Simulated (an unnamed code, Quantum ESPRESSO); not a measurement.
# 1T-SbSBr, 1 layer: response to a perpendicular field, part 4 of 6

Aim: how 1T-SbSBr, 1 layer screens a field along its normal, and what the field does to its bands.

Quantum ESPRESSO 7.5; plane-wave DFT, PBE, GBRV ultrasoft pseudopotentials; geometry and cross-check by the unnamed code with PAW datasets.

So far. Step 6 (Ground state: field 0.1 V/Å): The dipole goes from 0.0088 to 0.0474 e Å, 0.3854 e Å per V/Å. Step 7 (Potential by pp.x): The slope in the vacuum is 0.100 eV/Å for an applied 0.10 V/Å, as it should be.

### 8. Self-consistent run: field 0.2 V/Å

f2.in reads:

```
&control
  prefix = 'f2'
  outdir = './out'
  pseudo_dir = './pseudo'
  calculation = 'scf'
  tprnfor = .true.
  tefield = .true.
  dipfield = .true.
/
&system
  ibrav = 0
  nat = 3
  ntyp = 3
  ecutwfc = 40
  ecutrho = 200
  occupations = 'smearing'
  smearing = 'fd'
  degauss = 0.004
  edir = 3
  emaxpos = 0.97
  eopreg = 0.04
  eamp = 0.00388938
/
&electrons
  conv_thr = 1e-09
  mixing_beta = 0.4
  electron_maxstep = 120
  mixing_mode = 'plain'
  startingpot = 'file'
/
ATOMIC_SPECIES
  Br  79.9040  br_pbe_v1.4.uspp.F.UPF
  Sb  121.7600  sb_pbe_v1.4.uspp.F.UPF
  S   32.0600  s_pbe_v1.4.uspp.F.UPF
CELL_PARAMETERS angstrom
  3.99105367204459 0.00000000000000 -0.00000000000000
  -1.99552683602230 3.45635386785778 -0.00000000000000
  -0.00000000000000 -0.00000000000000 19.80175416660000
ATOMIC_POSITIONS crystal
  Br  0.666666666667 0.333333333333 0.414809869848
  Sb  0.000000000000 -0.000000000000 0.512559010396
  S   0.333333333333 0.666666666667 0.582248153257
K_POINTS automatic
  12 12 1 0 0 0
```

Launch:

```bash
$ cp -r out/f0.save out/f2.save
$ OMP_NUM_THREADS=1 mpirun -n 4 pw.x -nk 4 -in f2.in > f2.out
```

What it wrote:

```text
[banner, memory and clock lines left out]
Program PWSCF v.7.5 starts
[...]
number of electrons       =        28.00
     number of Kohn-Sham states=           18
     kinetic-energy cutoff     =      40.0000  Ry
     charge density cutoff     =     200.0000  Ry
[...]
number of k points=    74  Fermi-Dirac smearing, width (Ry)=  0.0040
[...]
Dense  grid:    87829 G-vectors     FFT dimensions: (  36,  36, 180)
[...]
The initial density is read from file :
[...]
negative rho (up, down):  2.147E-04 0.000E+00
[...]
Starting wfcs are   17 randomized atomic wfcs +    1 random wfcs
[...]
negative rho (up, down):  2.139E-04 0.000E+00
[...]
estimated scf accuracy    <       0.04412118 Ry
[...]
negative rho (up, down):  2.139E-04 0.000E+00
[...]
estimated scf accuracy    <       0.50920808 Ry
[...]
negative rho (up, down):  2.140E-04 0.000E+00
[...]
estimated scf accuracy    <       0.00045480 Ry
[...]
negative rho (up, down):  2.145E-04 0.000E+00
[...]
estimated scf accuracy    <       0.00011882 Ry
[...]
negative rho (up, down):  2.147E-04 0.000E+00
[...]
estimated scf accuracy    <       0.00000236 Ry
[...]
negative rho (up, down):  2.149E-04 0.000E+00
[...]
estimated scf accuracy    <       0.00000050 Ry
[...]
negative rho (up, down):  2.150E-04 0.000E+00
[...]
estimated scf accuracy    <       0.00000003 Ry
[...]
negative rho (up, down):  2.150E-04 0.000E+00
[...]
estimated scf accuracy    <       0.00000001 Ry
[...]
negative rho (up, down):  2.150E-04 0.000E+00
[...]
estimated scf accuracy    <          4.0E-09 Ry
[...]
negative rho (up, down):  2.150E-04 0.000E+00
[...]
estimated scf accuracy    <          1.1E-09 Ry
[...]
negative rho (up, down):  2.150E-04 0.000E+00
[...]
Computed dipole along edir(3) :
        Dipole                0.1623 Ry au,          0.4124 Debye
        Dipole field          0.0011 Ry au,
        E field amplitude [Ha a.u.]:  3.8894E-03
        Potential amp.        0.2000 Ry
        Total length         35.9231 bohr
[...]
the Fermi energy is    -1.8467 ev
!    total energy              =    -255.98354915 Ry
     estimated scf accuracy    <          6.6E-11 Ry
     smearing contrib. (-TS)   =      -0.00000002 Ry
     internal energy E=F+TS    =    -255.98354913 Ry
[...]
one-electron contribution =    -850.02690401 Ry
     hartree contribution      =     429.48986884 Ry
     xc contribution           =     -78.51514273 Ry
     ewald contribution        =     243.06971151 Ry
     electric field correction =      -0.00108274 Ry
     convergence has been achieved in  11 iterations
     negative rho (up, down):  2.150E-04 0.000E+00
[...]
Total force =     0.002554     Total SCF correction =     0.000042
[...]
```

Hardware: 4 MPI ranks of AMD EPYC 9R14 (Zen 4), shared host.

This step gave:

- free energy: -3482.8336 eV
- Fermi energy: -1.847 eV
- dipole along the normal: 0.08586 e·Å
- valence top, on the run's zero: -2.631 eV
- conduction bottom, on the run's zero: -1.236 eV
- gap by band count: 1.395 eV

The dipole goes from 0.0088 to 0.0859 e Å, 0.3851 e Å per V/Å.

### 9. Electrostatic potential

f2.pot.in reads:

```
&inputpp
  prefix = 'f2'
  outdir = './out'
  filplot = 'f2.pot.dat'
  plot_num = 11
/
```

Launch:

```bash
$ OMP_NUM_THREADS=1 mpirun -n 4 pp.x -in f2.pot.in > f2.pot.out
```

This step gave:

```
slope of the potential above                                          : 0.2000 eV/Å
upper vacuum line continued to the top atoms, over the valence top    : 6.009 eV
slope of the potential below                                          : 0.2000 eV/Å
lower vacuum line continued to the bottom atoms, over the valence top : 6.473 eV
```

The slope in the vacuum is 0.200 eV/Å for an applied 0.20 V/Å, as it should be.

### 10. Band structure: field 0.2 V/Å

f2.bands.in reads:

```
&control
  prefix = 'f2.bands'
  outdir = './out'
  pseudo_dir = './pseudo'
  calculation = 'bands'
  tefield = .true.
  dipfield = .true.
/
&system
  ibrav = 0
  nat = 3
  ntyp = 3
  ecutwfc = 40
  ecutrho = 200
  occupations = 'smearing'
  smearing = 'fd'
  degauss = 0.004
  edir = 3
  emaxpos = 0.97
  eopreg = 0.04
  eamp = 0.00388938
  nbnd = 20
/
&electrons
  conv_thr = 1e-07
  mixing_beta = 0.4
  electron_maxstep = 120
  mixing_mode = 'local-TF'
/
ATOMIC_SPECIES
  Br  79.9040  br_pbe_v1.4.uspp.F.UPF
  Sb  121.7600  sb_pbe_v1.4.uspp.F.UPF
  S   32.0600  s_pbe_v1.4.uspp.F.UPF
CELL_PARAMETERS angstrom
  3.99105367204459 0.00000000000000 -0.00000000000000
  -1.99552683602230 3.45635386785778 -0.00000000000000
  -0.00000000000000 -0.00000000000000 19.80175416660000
ATOMIC_POSITIONS crystal
  Br  0.666666666667 0.333333333333 0.414809869848
  Sb  0.000000000000 -0.000000000000 0.512559010396
  S   0.333333333333 0.666666666667 0.582248153257
K_POINTS crystal_b
4
  0.0000000000 0.0000000000 0.0000000000 14
  0.5000000000 0.0000000000 0.0000000000 14
  0.3333333333 0.3333333333 0.0000000000 14
  0.0000000000 0.0000000000 0.0000000000 1
```

Launch:

```bash
$ cp -r out/f2.save out/f2.bands.save
$ cp out/f2.xml out/f2.bands.xml
$ OMP_NUM_THREADS=1 mpirun -n 4 pw.x -nk 4 -in f2.bands.in > f2.bands.out
```

What it wrote:

```text
[banner, memory and clock lines left out]
Program PWSCF v.7.5 starts
[citation notice left out]

[...]
bravais-lattice index     =            0
     lattice parameter (alat)  =       7.5420  a.u.
     unit-cell volume          =    1843.3425 (a.u.)^3
     number of atoms/cell      =            3
     number of atomic types    =            3
     number of electrons       =        28.00
     number of Kohn-Sham states=           20
     kinetic-energy cutoff     =      40.0000  Ry
     charge density cutoff     =     200.0000  Ry
     Exchange-correlation=  SLA  PW   PBX  PBC
                           (   1   4   3   4   0   0   0)

[...]
PseudoPot. # 1 for Br read from file:
     ./pseudo/br_pbe_v1.4.uspp.F.UPF
     Pseudo is Ultrasoft + core correction, Zval =  7.0
     Generated by new atomic code, or converted to UPF format
     Using radial grid of  879 points,  6 beta functions with:
                l(1) =   0
                l(2) =   0
                l(3) =   1
                l(4) =   1
                l(5) =   2
                l(6) =   2
     Q(r) pseudized with  8 coefficients,  rinner =    1.100   1.100   1.100
                                                       1.100   1.100

     PseudoPot. # 2 for Sb read from file:
     ./pseudo/sb_pbe_v1.4.uspp.F.UPF
     Pseudo is Ultrasoft + core correction, Zval = 15.0
     Generated by new atomic code, or converted to UPF format
     Using radial grid of  891 points,  6 beta functions with:
                l(1) =   0
                l(2) =   0
                l(3) =   1
                l(4) =   1
                l(5) =   2
                l(6) =   2
     Q(r) pseudized with  8 coefficients,  rinner =    1.350   1.350   1.350
                                                       1.350   1.350

     PseudoPot. # 3 for S  read from file:
     ./pseudo/s_pbe_v1.4.uspp.F.UPF
     Pseudo is Ultrasoft + core correction, Zval =  6.0
     Generated by new atomic code, or converted to UPF format
     Using radial grid of  907 points,  6 beta functions with:
                l(1) =   0
                l(2) =   0
                l(3) =   1
                l(4) =   1
                l(5) =   2
                l(6) =   2
     Q(r) pseudized with  8 coefficients,  rinner =    1.300   1.300   1.300
                                                       1.300   1.300

     atomic species   valence    mass     pseudopotential
     Br                7.00    79.90400     Br( 1.00)
     Sb               15.00   121.76000     Sb( 1.00)
     S                 6.00    32.06000     S ( 1.00)

     No symmetry found

[...]
number of k points=    43  Fermi-Dirac smearing, width (Ry)=  0.0040
[...]
Dense  grid:    87829 G-vectors     FFT dimensions: (  36,  36, 180)

     Smooth grid:    62983 G-vectors     FFT dimensions: (  32,  32, 160)

     The potential is recalculated from file :
     ./out/f2.bands.save/charge-density

     negative rho (up, down):  2.150E-04 0.000E+00

     Adding external electric field

     Computed dipole along edir(3) :
        Dipole                0.1623 Ry au,          0.4124 Debye
        Dipole field          0.0011 Ry au,

        E field amplitude [Ha a.u.]:  3.8894E-03
        Potential amp.        0.2000 Ry
        Total length         35.9231 bohr

     Starting wfcs are   17 randomized atomic wfcs +    3 random wfcs

     Band Structure Calculation
     Davidson diagonalization with overlap

     ethr =  3.57E-10,  avg # of iterations = 49.0

     End of band structure calculation

          k = 0.0000 0.0000 0.0000 (  7941 PWs)   bands (ev):

   -31.6449 -31.6428 -31.6428 -31.6349 -31.6349 -17.1063 -15.4876  -9.9433
    -4.6494  -4.3895  -4.3895  -3.9152  -3.9152  -3.1106  -1.2365  -0.0668
    -0.0668   2.5502   3.4347   3.5328

          k = 0.0357 0.0206 0.0000 (  7905 PWs)   bands (ev):

   -31.6448 -31.6428 -31.6427 -31.6350 -31.6349 -17.1004 -15.4792  -9.9516
    -4.7158  -4.4201  -4.4163  -3.9592  -3.9074  -3.0475  -1.1805  -0.0772
    -0.0447   2.5675   3.4482   3.5537

[...]
```

Read from the output:

| Quantity | Value |
| --- | --- |
| valence top, on the run's zero | -2.593 eV |
| conduction bottom, on the run's zero | -1.237 eV |
| gap by band count | 1.356 eV |

Band numbers count within the set of bands kept for display. The electronic bands at the labelled points (eV, zero at the highest filled level of the SCF mesh; v1 is the highest filled band, c1 the lowest empty one):

```
  point     v4     v3     v2     v1    c1    c2    c3    c4
      Γ  -1.76  -1.28  -1.28  -0.48  1.39  2.56  2.56  5.18
halfway  -2.53  -1.65  -1.31  -0.17  2.12  3.27  3.41  5.91
      M  -2.98  -1.65  -1.46  -0.83  2.23  3.65  3.90  5.67
halfway  -2.99  -1.81  -1.59  -0.42  2.94  3.41  3.95  6.27
      K  -3.54  -1.86  -1.61  -0.28  3.30  3.59  4.03  7.51
halfway  -2.23  -1.85  -1.45  -0.04  2.60  3.05  3.54  6.18
      Γ  -1.76  -1.28  -1.28  -0.48  1.39  2.56  2.56  5.18
```

Upper empty bands that drop with the field can be states of the vacuum, held by the sawtooth; they depend on the cell's width.

Along this path the valence top lies between K and Γ and the conduction bottom at Γ.

### 11. SCF with pw.x: field 0.3 V/Å

f3.in is the input of step 8 with these lines changed:

```diff
@@ -1,3 +1,3 @@
 &control
-  prefix = 'f2'
+  prefix = 'f3'
   outdir = './out'
@@ -21,3 +21,3 @@
   eopreg = 0.04
-  eamp = 0.00388938
+  eamp = 0.00583407
 /
```

Launch:

```bash
$ cp -r out/f0.save out/f3.save
$ OMP_NUM_THREADS=1 mpirun -n 4 pw.x -nk 4 -in f3.in > f3.out
```

What it wrote:

```text
[banner, memory and clock lines left out]
Program PWSCF v.7.5 starts
[...]
number of electrons       =        28.00
     number of Kohn-Sham states=           18
     kinetic-energy cutoff     =      40.0000  Ry
     charge density cutoff     =     200.0000  Ry
[...]
number of k points=    74  Fermi-Dirac smearing, width (Ry)=  0.0040
[...]
Dense  grid:    87829 G-vectors     FFT dimensions: (  36,  36, 180)
[...]
The initial density is read from file :
[...]
negative rho (up, down):  2.147E-04 0.000E+00
[...]
Starting wfcs are   17 randomized atomic wfcs +    1 random wfcs
[...]
negative rho (up, down):  2.127E-04 0.000E+00
[...]
estimated scf accuracy    <       0.09745840 Ry
[...]
negative rho (up, down):  2.125E-04 0.000E+00
[...]
estimated scf accuracy    <       1.19783135 Ry
[...]
negative rho (up, down):  2.129E-04 0.000E+00
[...]
estimated scf accuracy    <       0.00234359 Ry
[...]
negative rho (up, down):  2.135E-04 0.000E+00
[...]
estimated scf accuracy    <       0.00070317 Ry
[...]
negative rho (up, down):  2.142E-04 0.000E+00
[...]
estimated scf accuracy    <       0.00003975 Ry
[...]
negative rho (up, down):  2.147E-04 0.000E+00
[...]
estimated scf accuracy    <       0.00000538 Ry
[...]
negative rho (up, down):  2.148E-04 0.000E+00
[...]
estimated scf accuracy    <       0.00000011 Ry
[...]
negative rho (up, down):  2.148E-04 0.000E+00
[...]
estimated scf accuracy    <       0.00000006 Ry
[...]
negative rho (up, down):  2.148E-04 0.000E+00
[...]
estimated scf accuracy    <       0.00000002 Ry
[...]
negative rho (up, down):  2.148E-04 0.000E+00
[...]
estimated scf accuracy    <          1.9E-09 Ry
[...]
negative rho (up, down):  2.148E-04 0.000E+00
[...]
Computed dipole along edir(3) :
        Dipole                0.2350 Ry au,          0.5972 Debye
        Dipole field          0.0016 Ry au,
        E field amplitude [Ha a.u.]:  5.8341E-03
        Potential amp.        0.3041 Ry
        Total length         35.9231 bohr
[...]
the Fermi energy is    -1.8348 ev
!    total energy              =    -255.98432188 Ry
     estimated scf accuracy    <          3.8E-10 Ry
     smearing contrib. (-TS)   =      -0.00000002 Ry
     internal energy E=F+TS    =    -255.98432186 Ry
[...]
one-electron contribution =    -850.01195993 Ry
     hartree contribution      =     429.47557884 Ry
     xc contribution           =     -78.51528705 Ry
     ewald contribution        =     243.06971151 Ry
     electric field correction =      -0.00236523 Ry
     convergence has been achieved in  11 iterations
     negative rho (up, down):  2.148E-04 0.000E+00
[...]
Total force =     0.004073     Total SCF correction =     0.000137
[...]
```

This step gave:

| Property | Result |
| --- | --- |
| free energy | -3482.8441 eV |
| Fermi energy | -1.835 eV |
| dipole along the normal | 0.1243 e·Å |
| valence top, on the run's zero | -2.617 eV |
| conduction bottom, on the run's zero | -1.228 eV |
| gap by band count | 1.389 eV |

The dipole goes from 0.0088 to 0.1243 e Å, 0.3850 e Å per V/Å.

### 12. Potential by pp.x

f3.pot.in reads:

```
&inputpp
  prefix = 'f3'
  outdir = './out'
  filplot = 'f3.pot.dat'
  plot_num = 11
/
```

Launch:

```bash
$ OMP_NUM_THREADS=1 mpirun -n 4 pp.x -in f3.pot.in > f3.pot.out
```

This step gave:

| Item | Value |
| --- | --- |
| slope of the potential above | 0.3000 eV/Å |
| upper vacuum line continued to the top atoms, over the valence top | 5.922 eV |
| slope of the potential below | 0.3000 eV/Å |
| lower vacuum line continued to the bottom atoms, over the valence top | 6.558 eV |

The slope in the vacuum is 0.300 eV/Å for an applied 0.30 V/Å, as it should be.

Each curve counts from the valence top of its own run.

The potential energy (potential at 0 V/Å) oscillates, so the rows of the table below give means over windows of 1 Å about each position, cut where the curve ends. Its maxima inside the range that stand out by 2 % of the span (Å: eV): 8.3: 8.40, 9.0: 0.160, 11.0: -5.42. Its minima: 7.7: 1.19, 8.8: -0.727, 10.1: -10.7, 11.4: -7.44.

The runs together. Table of potential energy by z; means over each step:

```
z (Å)  potential at 0 V/Å (eV)  potential at 0.1 V/Å (eV)  potential at 0.2 V/Å (eV)  potential at 0.3 V/Å (eV)
    0                     6.30                       5.66                       5.03                       4.39
    1                     6.30                       5.67                       5.03                       4.39
    2                     6.30                       5.77                       5.23                       4.69
    3                     6.30                       5.87                       5.43                       4.99
    4                     6.30                       5.97                       5.63                       5.29
    5                     6.30                       6.06                       5.83                       5.59
    6                     6.25                       6.11                       5.97                       5.84
    7                     5.05                       5.00                       4.94                       4.88
    8                     4.93                       4.91                       4.89                       4.87
    9                   -0.214                     -0.222                     -0.230                     -0.238
   10                    -8.68                      -8.68                      -8.68                      -8.68
   11                    -6.65                      -6.65                      -6.64                      -6.64
   12                    -1.34                      -1.33                      -1.31                      -1.30
   13                     5.66                       5.73                       5.80                       5.87
   14                     6.16                       6.32                       6.48                       6.64
   15                     6.19                       6.44                       6.70                       6.96
   16                     6.19                       6.55                       6.90                       7.26
   17                     6.19                       6.65                       7.10                       7.56
   18                     6.19                       6.75                       7.30                       7.86
   19                     6.20                       6.77                       7.34                       7.92
```

[end of part 4 of 6]

[Logs are printed without paths, hosts, clocks, repeated set-up lines and the standing remarks that a program may print on its own settings, such as how far it seeks lower states.]

[Hosts, paths, dates, database ids (printed as entryN), source tags and the programs' standing remarks are cut or masked in the printed files.]

[Maps of the electrostatic potential energy from the unnamed code leave out the sawtooth potential of an applied field or a dipole correction, so their vacuum need not be flat; planar profiles and work functions include it.]
